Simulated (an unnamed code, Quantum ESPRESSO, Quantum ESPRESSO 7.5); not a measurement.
## STM maps of silicene, 3×3 cell, one Si replaced by P

What would a tunnelling microscope show on silicene, 3×3 cell, one Si replaced by P at either bias?

Program: Quantum ESPRESSO 7.5. Level of theory: plane-wave DFT, PBE, GBRV ultrasoft pseudopotentials (geometry and cross-check by the unnamed code with PAW datasets; geometry under PBE). Results are calculated unless marked as measured.

**1. The structure**

The cell holds 18 atoms: 17 Si and 1 P. Its edges and angles: a = 11.610 Å, b = 11.610 Å, c = 15.450 Å, α = 90.0°, β = 90.0°, γ = 120.0°. It derives from Si. Vacuum lies along c.

This sheet is a model structure: its symmetry is held, and its stability is not tested here.

**2. Relaxation with the unnamed code**

The geometry comes first, from a plane-wave PAW code, so that the later runs on this slab share one structure.

input.yaml

```yaml
crystal:
  lattice:
    - [11.61, 0.0, 0.0]
    - [-5.805, 10.0545549379, 0.0]
    - [0.0, 0.0, 15.45]
  atoms:
    - { symbol: Si, position: [0.2222222222, 0.1111111111, 0.4854368932] }
    - { symbol: Si, position: [0.2222222222, 0.4444444444, 0.4854368932] }
    - { symbol: Si, position: [0.2222222222, 0.7777777778, 0.4854368932] }
    - { symbol: Si, position: [0.5555555556, 0.1111111111, 0.4854368932] }
    - { symbol: Si, position: [0.5555555556, 0.4444444444, 0.4854368932] }
    - { symbol: Si, position: [0.5555555556, 0.7777777778, 0.4854368932] }
    - { symbol: Si, position: [0.8888888889, 0.1111111111, 0.4854368932] }
    - { symbol: Si, position: [0.8888888889, 0.4444444444, 0.4854368932] }
    - { symbol: Si, position: [0.8888888889, 0.7777777778, 0.4854368932] }
    - { symbol: P, position: [0.1111111111, 0.2222222222, 0.5145631068], spin: 1.0 }
    - { symbol: Si, position: [0.1111111111, 0.5555555556, 0.5145631068] }
    - { symbol: Si, position: [0.1111111111, 0.8888888889, 0.5145631068] }
    - { symbol: Si, position: [0.4444444444, 0.2222222222, 0.5145631068] }
    - { symbol: Si, position: [0.4444444444, 0.5555555556, 0.5145631068] }
    - { symbol: Si, position: [0.4444444444, 0.8888888889, 0.5145631068] }
    - { symbol: Si, position: [0.7777777778, 0.2222222222, 0.5145631068] }
    - { symbol: Si, position: [0.7777777778, 0.5555555556, 0.5145631068] }
    - { symbol: Si, position: [0.7777777778, 0.8888888889, 0.5145631068] }
magnetization:
  spin_polarized: true
kpoints:
  mp_grid: { grid: [3, 3, 1] }
hamiltonian:
  xc: pbe
scf:
  occupations: { method: fermi_dirac, width: 0.05 }
  convergence: { dr2_threshold: 1.0e-08 }
relax:
  f_tol: 0.02
output:
  write_potential: true
  write_density: true
  volumetric_format: npy
```

The run is started by

```
dft run input.yaml --threads 4 --pin off --max-ram 8192MiB --backend cpu --events-out ev --progress --plain --runs-dir out
```

Numbers of over 12 decimals in the logs are rounded to 6 here.

Output:

```text
Engine: dft, aarch64-unknown-linux-gnu
Pseudopotentials: kind: paw
Pseudopotential: Si, paw, valence charge 4, recommended cutoff 420 eV (normal), Si.paw
Pseudopotential: P, paw, valence charge 5, recommended cutoff 420 eV (normal), P.paw
Functional definition: PBE
  parameter kappa = 0.804
  parameter beta = 0.066725
  exchange = pbe_x(kappa = kappa, mu = beta*pi^2/3)
  correlation = pbe_c(beta = beta)
Crystal: 18 atoms, lattice volume = 1803.531 Å³
Basis set: ecut = 420 eV, 35325 PW (Γ), exchange–correlation on 160×160×216 points (8 copies of the dense FFT grid, shifted against one another)
Bands: 55, of which v1, the nominal top of the filled ones, is band 37 counted from 1 (36 counted from 0)
Symmetry: 6 space group operations
Space group: P3m1 (ITA 156), of the structure as read, at distance tolerance 1.2e-4 Å
Magnetic group: BNS 156.49 (UNI 1279), of the structure as read, at distance tolerance 1.2e-4 Å
k-points: 3 of 9 (time reversal used)
Non-local potential: Si, projectors of the file, l = 0: 2, l = 1: 2, l = 2: 2
Non-local potential: P, projectors of the file, l = 0: 2, l = 1: 2, l = 2: 2
PAW form: soft (Blöchl's): semilocal exchange-correlation on the pseudo side does not see the compensation charge
PAW one-centre angular grid: Si, 110 points (default); XC on 64 Gauss nodes
PAW one-centre angular grid: P, 110 points (default); XC on 64 Gauss nodes
Initial density: superposition of atomic densities (neutral atoms: chi_scale 0, normalization atom)
Starting moments: Σ|m| = 1 μB on 1 of 18 sites
Initial wavefunctions: pseudopotential atomic-orbital guess
Functional: x = pbe(κ = 0.804, μ = 0.219515), c = pbe(β = 0.066725)
SCF iter   1: F=—  HF=-11555.310502 eV  |F-HF|=—  |Δ(HF+E_count)|=         —  Δρ=1.04e-2 (↑1.01e-2 ↓1.04e-2)  dr2=8.21e0  dr2_m=8.55e-2  M=0.339 μB ∫|m|=0.428 μB  β_m=0.30  ethr=3.10e-3  ⟨swp⟩=8.3  Hψ=1876  notcnv=0  defer=6
preconditioner: auto → LDOS  [metal: Δε(μ)=0.027 eV  Ē_g=7.107 eV  σ=0.050 eV  W_gap=0.14  n_scr=108 (ndim 8)  ℏωp=7.4 eV  f_vac=0.625  D(μ)=7.12/eV (n_scr^D=22)]
spin=Collinear: LDOS preconditioning applied to the charge; magnetization (m = ρ↑ − ρ↓) channel mixes plain (no charge-response kernel on spin).
SCF iter   2: F=—  HF=-11553.927895 eV  |F-HF|=—  |Δ(HF+E_count)|=    1.38e0  Δρ=6.96e-3 (↑6.71e-3 ↓6.96e-3)  dr2=3.46e0  dr2_m=5.01e-2  M=0.298 μB ∫|m|=0.388 μB  β_m=0.30  ethr=3.10e-3  ⟨swp⟩=3.7  Hψ=647  notcnv=0  defer=10
SCF iter   3: F=—  HF=-11552.966517 eV  |F-HF|=—  |Δ(HF+E_count)|=   9.61e-1  Δρ=1.82e-3 (↑1.65e-3 ↓1.82e-3)  dr2=1.08e-1  dr2_m=2.86e-2  M=0.266 μB ∫|m|=0.355 μB  β_m=0.30  ethr=3.10e-3  ⟨swp⟩=3.5  Hψ=696  notcnv=0  defer=10
SCF iter   4: F=—  HF=-11553.009255 eV  |F-HF|=—  |Δ(HF+E_count)|=   4.27e-2  Δρ=1.15e-3 (↑1.04e-3 ↓1.15e-3)  dr2=1.75e-2  dr2_m=1.65e-2  M=0.242 μB ∫|m|=0.321 μB  β_m=0.30  ethr=1.48e-4  ⟨swp⟩=4.0  Hψ=737  notcnv=0  defer=20
SCF iter   5: F=—  HF=-11553.027061 eV  |F-HF|=—  |Δ(HF+E_count)|=   1.78e-2  Δρ=8.44e-4 (↑7.66e-4 ↓8.44e-4)  dr2=5.08e-3  dr2_m=9.68e-3  M=0.224 μB ∫|m|=0.294 μB  β_m=0.30  ethr=2.40e-5  ⟨swp⟩=2.3  Hψ=540  notcnv=0  defer=20
SCF iter   6: F=—  HF=-11553.037025 eV  |F-HF|=—  |Δ(HF+E_count)|=   9.96e-3  Δρ=6.31e-4 (↑5.54e-4 ↓6.31e-4)  dr2=1.41e-3  dr2_m=5.68e-3  M=0.208 μB ∫|m|=0.272 μB  β_m=0.30  ethr=6.96e-6  ⟨swp⟩=2.0  Hψ=437  notcnv=0  defer=20
SCF iter   7: F=—  HF=-11553.041086 eV  |F-HF|=—  |Δ(HF+E_count)|=   4.06e-3  Δρ=4.75e-4 (↑4.37e-4 ↓4.75e-4)  dr2=2.73e-4  dr2_m=3.41e-3  M=0.193 μB ∫|m|=0.252 μB  β_m=0.30  ethr=1.94e-6  ⟨swp⟩=2.0  Hψ=536  notcnv=0  defer=20
Mixer restart at iter 7: flushing history
spin-set hold released at iteration 7 (site moments contracting): the magnetisation degrees of freedom join the quasi-Newton model from the next iteration; the mixer history was flushed
SCF iter   8: F=—  HF=-11553.043466 eV  |F-HF|=—  |Δ(HF+E_count)|=   2.38e-3  Δρ=3.73e-4 (↑3.37e-4 ↓3.73e-4)  dr2=1.94e-4  dr2_m=2.07e-3  M=0.180 μB ∫|m|=0.235 μB  β_m=0.63  ethr=3.74e-7  ⟨swp⟩=2.0  Hψ=542  notcnv=0  defer=20
SCF iter   9: F=—  HF=-11553.047359 eV  |F-HF|=—  |Δ(HF+E_count)|=   3.89e-3  Δρ=6.12e-5 (↑4.74e-5 ↓6.12e-5)  dr2=3.65e-5  dr2_m=4.64e-5  M=0.122 μB ∫|m|=0.162 μB  β_m=0.82  ethr=2.66e-7  ⟨swp⟩=3.2  Hψ=777  notcnv=0  defer=20
SCF iter  10: F=—  HF=-11553.047470 eV  |F-HF|=—  |Δ(HF+E_count)|=   1.11e-4  Δρ=3.37e-5 (↑3.07e-5 ↓3.37e-5)  dr2=2.02e-5  dr2_m=1.57e-5  M=0.096 μB ∫|m|=0.130 μB  β_m=0.91  ethr=5.00e-8  ⟨swp⟩=3.0  Hψ=674  notcnv=0  defer=20
SCF iter  11: F=—  HF=-11553.047562 eV  |F-HF|=—  |Δ(HF+E_count)|=   9.20e-5  Δρ=2.23e-5 (↑2.07e-5 ↓2.23e-5)  dr2=9.11e-6  dr2_m=7.18e-6  M=0.070 μB ∫|m|=0.099 μB  β_m=0.96  ethr=2.76e-8  ⟨swp⟩=3.3  Hψ=705  notcnv=0  defer=20
SCF iter  12: F=—  HF=-11553.047797 eV  |F-HF|=—  |Δ(HF+E_count)|=   2.35e-4  Δρ=1.54e-5 (↑1.50e-5 ↓1.54e-5)  dr2=2.50e-6  dr2_m=3.66e-6  M=0.047 μB ∫|m|=0.070 μB  β_m=0.98  ethr=1.25e-8  ⟨swp⟩=3.2  Hψ=727  notcnv=0  defer=20
SCF iter  13: F=—  HF=-11553.047829 eV  |F-HF|=—  |Δ(HF+E_count)|=   3.21e-5  Δρ=1.08e-5 (↑1.08e-5 ↓9.79e-6)  dr2=2.27e-6  dr2_m=1.61e-6  M=0.031 μB ∫|m|=0.047 μB  β_m=0.99  ethr=3.42e-9  ⟨swp⟩=3.7  Hψ=773  notcnv=0  defer=20
SCF iter  14: F=—  HF=-11553.047853 eV  |F-HF|=—  |Δ(HF+E_count)|=   2.38e-5  Δρ=4.03e-6 (↑4.03e-6 ↓3.79e-6)  dr2=7.02e-7  dr2_m=1.88e-7  M=0.009 μB ∫|m|=0.014 μB  β_m=0.99  ethr=3.11e-9  ⟨swp⟩=3.8  Hψ=805  notcnv=0  defer=20
SCF iter  15: F=—  HF=-11553.047855 eV  |F-HF|=—  |Δ(HF+E_count)|=   2.20e-6  Δρ=2.19e-6 (↑2.19e-6 ↓1.62e-6)  dr2=4.44e-7  dr2_m=2.67e-8  M=0.003 μB ∫|m|=0.005 μB  β_m=0.87  ethr=9.61e-10  ⟨swp⟩=4.2  Hψ=872  notcnv=0  defer=20
SCF iter  16: F=—  HF=-11553.047855 eV  |F-HF|=—  |Δ(HF+E_count)|=   2.35e-7  Δρ=6.56e-7 (↑6.56e-7 ↓5.46e-7)  dr2=6.42e-8  dr2_m=3.17e-9  M=0.001 μB ∫|m|=0.001 μB  β_m=0.82  ethr=6.08e-10  ⟨swp⟩=2.2  Hψ=536  notcnv=0  defer=20
SCF iter  17: F=—  HF=-11553.047855 eV  |F-HF|=—  |Δ(HF+E_count)|=   1.08e-8  Δρ=4.03e-7 (↑4.03e-7 ↓3.11e-7)  dr2=4.14e-9  dr2_m=1.78e-9  M=0.000 μB ∫|m|=0.000 μB  β_m=0.91  ethr=1.37e-11  ⟨swp⟩=7.5  Hψ=2439  notcnv=0
SCF iter  18: F=—  HF=-11553.047855 eV  |F-HF|=—  |Δ(HF+E_count)|=   7.72e-9  Δρ=1.72e-7 (↑1.62e-7 ↓1.72e-7)  dr2=2.00e-9  dr2_m=3.72e-10  M=0.000 μB ∫|m|=0.000 μB  β_m=0.95  ethr=5.67e-12  ⟨swp⟩=9.2  Hψ=1965  notcnv=0
SCF iter  19: F=-11553.047855 eV  HF=-11553.047855 eV  |F-HF|=6.13e-10  |Δ(HF+E_count)|=   1.67e-9  Δρ=6.45e-8 (↑6.45e-8 ↓6.43e-8)  dr2=3.31e-10  dr2_m=4.06e-11  M=0.000 μB ∫|m|=0.000 μB  ethr=2.74e-12  ⟨swp⟩=8.3  Hψ=1854  notcnv=0
[...]
iter 10 did not close the SCF: its close was put off for a magnetic moment that had not settled (scf_convergence_deferred on its scf_iter line)
SCF iter  10: F=-11553.116923 eV  HF=-11553.116923 eV  |F-HF|=2.84e-9  |Δ(HF+E_count)|=   8.34e-9  Δρ=2.87e-7 (↑2.87e-7 ↓2.64e-7)  dr2=3.85e-10  dr2_m=1.24e-9  M=0.002 μB ∫|m|=0.002 μB  β_m=0.91  ethr=1.00e-12  ⟨swp⟩=6.3  Hψ=1945  notcnv=0
iter 11 did not close the SCF: its close was put off for a magnetic moment that had not settled (scf_convergence_deferred on its scf_iter line)
SCF iter  11: F=-11553.116923 eV  HF=-11553.116923 eV  |F-HF|=1.41e-9  |Δ(HF+E_count)|=   1.01e-8  Δρ=2.47e-7 (↑2.11e-7 ↓2.47e-7)  dr2=9.17e-10  dr2_m=8.25e-10  M=0.001 μB ∫|m|=0.002 μB  β_m=0.95  ethr=1.00e-12  ⟨swp⟩=5.8  Hψ=2057  notcnv=0
iter 12 did not close the SCF: its close was put off for a magnetic moment that had not settled (scf_convergence_deferred on its scf_iter line)
SCF iter  12: F=-11553.116923 eV  HF=-11553.116923 eV  |F-HF|=5.46e-11  |Δ(HF+E_count)|=   1.39e-8  Δρ=1.71e-7 (↑1.71e-7 ↓1.48e-7)  dr2=1.12e-9  dr2_m=3.61e-10  M=0.001 μB ∫|m|=0.001 μB  β_m=0.94  ethr=1.00e-12  ⟨swp⟩=6.0  Hψ=2153  notcnv=0
iter 13 did not close the SCF: its close was put off for a magnetic moment that had not settled (scf_convergence_deferred on its scf_iter line)
SCF iter  13: F=-11553.116923 eV  HF=-11553.116923 eV  |F-HF|=2.66e-9  |Δ(HF+E_count)|=   7.16e-9  Δρ=1.31e-7 (↑1.13e-7 ↓1.31e-7)  dr2=3.34e-9  dr2_m=1.50e-10  M=0.000 μB ∫|m|=0.001 μB  β_m=0.75  ethr=1.00e-12  ⟨swp⟩=6.2  Hψ=2145  notcnv=0  recentre
iter 14 did not close the SCF: its close was put off for a magnetic moment that had not settled (scf_convergence_deferred on its scf_iter line)
SCF iter  14: F=-11553.116923 eV  HF=-11553.116923 eV  |F-HF|=9.09e-11  |Δ(HF+E_count)|=   1.46e-9  Δρ=8.34e-8 (↑8.34e-8 ↓7.66e-8)  dr2=3.86e-10  dr2_m=9.17e-11  M=0.000 μB ∫|m|=0.000 μB  β_m=0.75  ethr=1.00e-12  ⟨swp⟩=6.0  Hψ=2019  notcnv=0
SCF iter  15: F=-11553.116923 eV  HF=-11553.116923 eV  |F-HF|=6.18e-11  |Δ(HF+E_count)|=  8.15e-10  Δρ=4.88e-8 (↑4.88e-8 ↓4.07e-8)  dr2=1.56e-10  dr2_m=2.80e-11  M=0.000 μB ∫|m|=0.000 μB  ethr=1.00e-12  ⟨swp⟩=6.0  Hψ=1971  notcnv=0
the starting moments were not kept: the SCF closed with an absolute magnetisation of 1.2e-4 μB, where they sum to 1 μB in size (1 site). That is at most 0.1 of that sum. Measured as dr2_m measures the in/out step, that magnetisation stands 2.1e-10 eV from none, at or under the dr2_threshold of 1.0e-8 eV: it is no larger than a step whose dr2_m would equal this threshold.
SCF 5 converged in 15 iterations: F = -11553.116923 eV  dr2 = 1.56e-10
relax step   5: F+E_penalty+E_count = -11553.11692309 eV  Δ(F+E_penalty+E_count) = -5.052e-4 eV  max|allowed force component| = 5.175e-3 eV/Å  Δτ_max = 0.0119 Å  (15 SCF iters, accepted)
NSCF: frozen V_eff on 3 k-points
the band table was solved once a step of the walk had ended and its energy, with any forces and stress, was formed, with the checks that follow a solve (2129 applications of the Hamiltonian). They found nothing against the state; the energy, forces and stress were not computed again (output.eigenvalues in the input reference)
SCF converged after 15 iterations
Magnetization: 0.0001 μB (36.5000 up, 36.5000 down)
Absolute magnetization: 0.0001 μB (∫|ρ↑−ρ↓|, with the PAW one-centre terms)
Spin contamination: 0.0000 ħ² per cell (⟨S²⟩ above its minimum at these occupations)
Per-site moments (μB) at R_I (Å): [(3.216031000178307e-6, 0.941545), (3.216031000179602e-6, 0.941545), (2.1303760539804976e-6, 0.942205), (2.1303760539821815e-6, 0.942205), (3.6433523533312174e-6, 0.941283), (2.1303760539827825e-6, 0.942205), (3.2160310001804227e-6, 0.941545), (3.6433523533342146e-6, 0.941283), (3.643352353330928e-6, 0.941283), (3.131514564077937e-6, 0.941545), (-1.5061227320044556e-6, 0.943036), (-1.5061227320129149e-6, 0.943036), (-1.50612273199512e-6, 0.943036), (-1.506122732001941e-6, 0.943036), (-1.3732476854723688e-6, 0.942205), (-1.5061227319914451e-6, 0.943036), (-1.7666810359991589e-6, 0.941283), (-1.5061227320054277e-6, 0.943036)]
Free energy (F): -11553.116923 eV
Harris-Foulkes:  -11553.116923 eV  (|F-HF|=6.18e-11)
Internal energy: -11553.058790 eV  (E = F + TS)
E sigma→0 (E₀):  -11553.087856 eV
Entropy (-TS):   -0.058134 eV (-3.230 meV/atom)
Fermi energy:    -2.075230 eV
--- Per-component energies (eV) ---
  E_band       = -539.308595
  E_kinetic    = 724.811791
  E_local      = -8222.343467  (includes V_loc(G=0)·N_el)
  E_nonlocal   = 476.205966
  E_hartree    = 3678.904851
  E_xc         = -980.821656
  E_vxc        = -828.957992  (∫ρ·V_xc dr)
  E_paw        = -9283.732415  (= ΣΔE_a)
  E_vpaw       = -46.834688  (= ΣTr[D̂ρ^β])
  E_aug_tail   = 0.000112  (compensation charges beyond the density's cutoff)
  E_ewald      = 2053.916027
  E_smearing   = -0.058134  (= −TS)
  E_closure    = -0.000000  (closes the sum)
  Σ components = -11553.116923   (vs F -11553.116923, Δ=0.00e0)
--- Forces (eV/Å), atoms counted from 1 ---
  atom   1  Si    -0.00201729     0.00116469     0.00040900
  atom   2  Si     0.00000000    -0.00232937     0.00040900
  atom   3  Si    -0.00392106    -0.00226383     0.00076213
  atom   4  Si     0.00000000     0.00452766     0.00076213
  atom   5  Si     0.00181571     0.00104830     0.00051666
  atom   6  Si     0.00392106    -0.00226383     0.00076213
  atom   7  Si     0.00201729     0.00116469     0.00040900
  atom   8  Si    -0.00181571     0.00104830     0.00051666
  atom   9  Si     0.00000000    -0.00209660     0.00051666
  atom  10  P     -0.00000000    -0.00000000     0.00078561
  atom  11  Si     0.00373969     0.00381594    -0.00098907
  atom  12  Si     0.00517454     0.00133070    -0.00098907
  atom  13  Si     0.00143485    -0.00514663    -0.00098907
  atom  14  Si    -0.00373969     0.00381594    -0.00098907
  atom  15  Si    -0.00000000    -0.00000000    -0.00048270
  atom  16  Si    -0.00143485    -0.00514663    -0.00098907
  atom  17  Si    -0.00000000    -0.00000000     0.00057234
  atom  18  Si    -0.00517454     0.00133070    -0.00098907
  max |Σ_I F_I| component: 4.21e-6 eV/Å
--- Band table (eV; the first three rows and the last of 6) ---
  k-point 0 ↑: bands = [... 33 lower, -3.6788, -2.7904, -2.4498, -2.4498, -2.3929, -1.5973, -1.2885, -1.2885, ... 14 higher]
  k-point 1 ↑: bands = [... 33 lower, -3.6283, -3.2942, -3.1418, -2.0235, -1.7713, -1.7063, -1.3777, -1.2506, ... 14 higher]
  k-point 2 ↑: bands = [... 33 lower, -3.4599, -3.3494, -3.2461, -2.0616, -1.8687, -1.8381, -1.1455, -0.9741, ... 14 higher]
  k-point 2 ↓: bands = [... 33 lower, -3.4599, -3.3494, -3.2461, -2.0616, -1.8687, -1.8381, -1.1455, -0.9741, ... 14 higher]
--- Relaxed structure (5 steps of the walk, 5 accepted, 0 SCFs on fresh bases) ---
  F+E_penalty+E_count = -11553.11692309 eV   max|allowed force component| = 5.175e-3 eV/Å
  atoms:
    - { symbol: Si, position: [0.219930, 0.113403, 0.482410] }
    - { symbol: Si, position: [0.219930, 0.439860, 0.482410] }
    - { symbol: Si, position: [0.221890, 0.777612, 0.482998] }
    - { symbol: Si, position: [0.555722, 0.111443, 0.482998] }
    - { symbol: Si, position: [0.555825, 0.444579, 0.484924] }
    - { symbol: Si, position: [0.555722, 0.777612, 0.482998] }
    - { symbol: Si, position: [0.893473, 0.113403, 0.482410] }
    - { symbol: Si, position: [0.888754, 0.444579, 0.484924] }
    - { symbol: Si, position: [0.888754, 0.777509, 0.484924] }
    - { symbol: P, position: [0.111111, 0.222222, 0.524432] }
    - { symbol: Si, position: [0.111040, 0.553986, 0.516026] }
    - { symbol: Si, position: [0.111040, 0.890388, 0.516026] }
    - { symbol: Si, position: [0.442946, 0.222293, 0.516026] }
    - { symbol: Si, position: [0.442946, 0.553986, 0.516026] }
    - { symbol: Si, position: [0.444444, 0.888889, 0.512661] }
    - { symbol: Si, position: [0.779348, 0.222293, 0.516026] }
    - { symbol: Si, position: [0.777778, 0.555556, 0.515751] }
    - { symbol: Si, position: [0.779348, 0.890388, 0.516026] }
```

It took 2.5 min on 4 threads of Arm Neoverse V2, shared host; peak memory 2.5 GiB; 9.9 min of CPU time.

The steps of the relaxation:

| step | energy less that of the first step (eV) | largest force component (eV/Å) |
| --- | --- | --- |
| 1 | 0.0000 | 0.2857 |
| 2 | -0.0447 | 0.1605 |
| 3 | -0.0672 | 0.0812 |
| 4 | -0.0686 | 0.0228 |
| 5 | -0.0691 | 0.0052 |

Forces are held to the 6 operations that the run works with; a distortion that breaks them can't arise in this run.

The atoms that moved most (Å):

| atom | dx | dy | dz | length |
| --- | --- | --- | --- | --- |
| P10 | 0.000 | 0.000 | 0.152 | 0.152 |
| Si7 | 0.040 | 0.023 | -0.047 | 0.066 |
| Si1 | -0.040 | 0.023 | -0.047 | 0.066 |
| Si2 | 0.000 | -0.046 | -0.047 | 0.066 |
| Si6 | 0.003 | -0.002 | -0.038 | 0.038 |
| Si3 | -0.003 | -0.002 | -0.038 | 0.038 |
| Si4 | 0.000 | 0.003 | -0.038 | 0.038 |
| Si15 | 0.000 | 0.000 | -0.029 | 0.029 |

The relaxed structure:

```cif
data_structure
_symmetry_space_group_name_H-M 'P 1'
_symmetry_Int_Tables_number 1
_cell_length_a 11.6100
_cell_length_b 11.6100
_cell_length_c 15.4500
_cell_angle_alpha 90.000
_cell_angle_beta 90.000
_cell_angle_gamma 120.000
_cell_volume 1803.53
loop_
_atom_site_label
_atom_site_type_symbol
_atom_site_fract_x
_atom_site_fract_y
_atom_site_fract_z
_atom_site_occupancy
Si1 Si 0.21993 0.11340 0.48241 1
Si2 Si 0.21993 0.43986 0.48241 1
Si3 Si 0.22189 0.77761 0.48300 1
Si4 Si 0.55572 0.11144 0.48300 1
Si5 Si 0.55582 0.44458 0.48492 1
Si6 Si 0.55572 0.77761 0.48300 1
Si7 Si 0.89347 0.11340 0.48241 1
Si8 Si 0.88875 0.44458 0.48492 1
Si9 Si 0.88875 0.77751 0.48492 1
P10 P 0.11111 0.22222 0.52443 1
Si11 Si 0.11104 0.55399 0.51603 1
Si12 Si 0.11104 0.89039 0.51603 1
Si13 Si 0.44295 0.22229 0.51603 1
Si14 Si 0.44295 0.55399 0.51603 1
Si15 Si 0.44444 0.88889 0.51266 1
Si16 Si 0.77935 0.22229 0.51603 1
Si17 Si 0.77778 0.55556 0.51575 1
Si18 Si 0.77935 0.89039 0.51603 1
```

The relaxation lowers the energy by 4 meV an atom.

This step gave:

| Item | Value |
| --- | --- |
| free energy | -11553.1169 eV |
| energy at zero smearing | -11553.0879 eV |
| smearing term TS | 0.05813 eV |
| Fermi energy | -2.075 eV |
| symmetry operations | 6 |

(Continued in part 2 of 5.)

[Logs are printed without paths, hosts, clocks, repeated set-up lines and the standing remarks that a program may print on its own settings, such as how far it seeks lower states.]

[Hosts, paths, dates, database ids (printed as entryN), source tags and the programs' standing remarks are cut or masked in the printed files.]

[Maps of the electrostatic potential energy from the unnamed code leave out the sawtooth potential of an applied field or a dipole correction, so their vacuum need not be flat; planar profiles and work functions include it.]
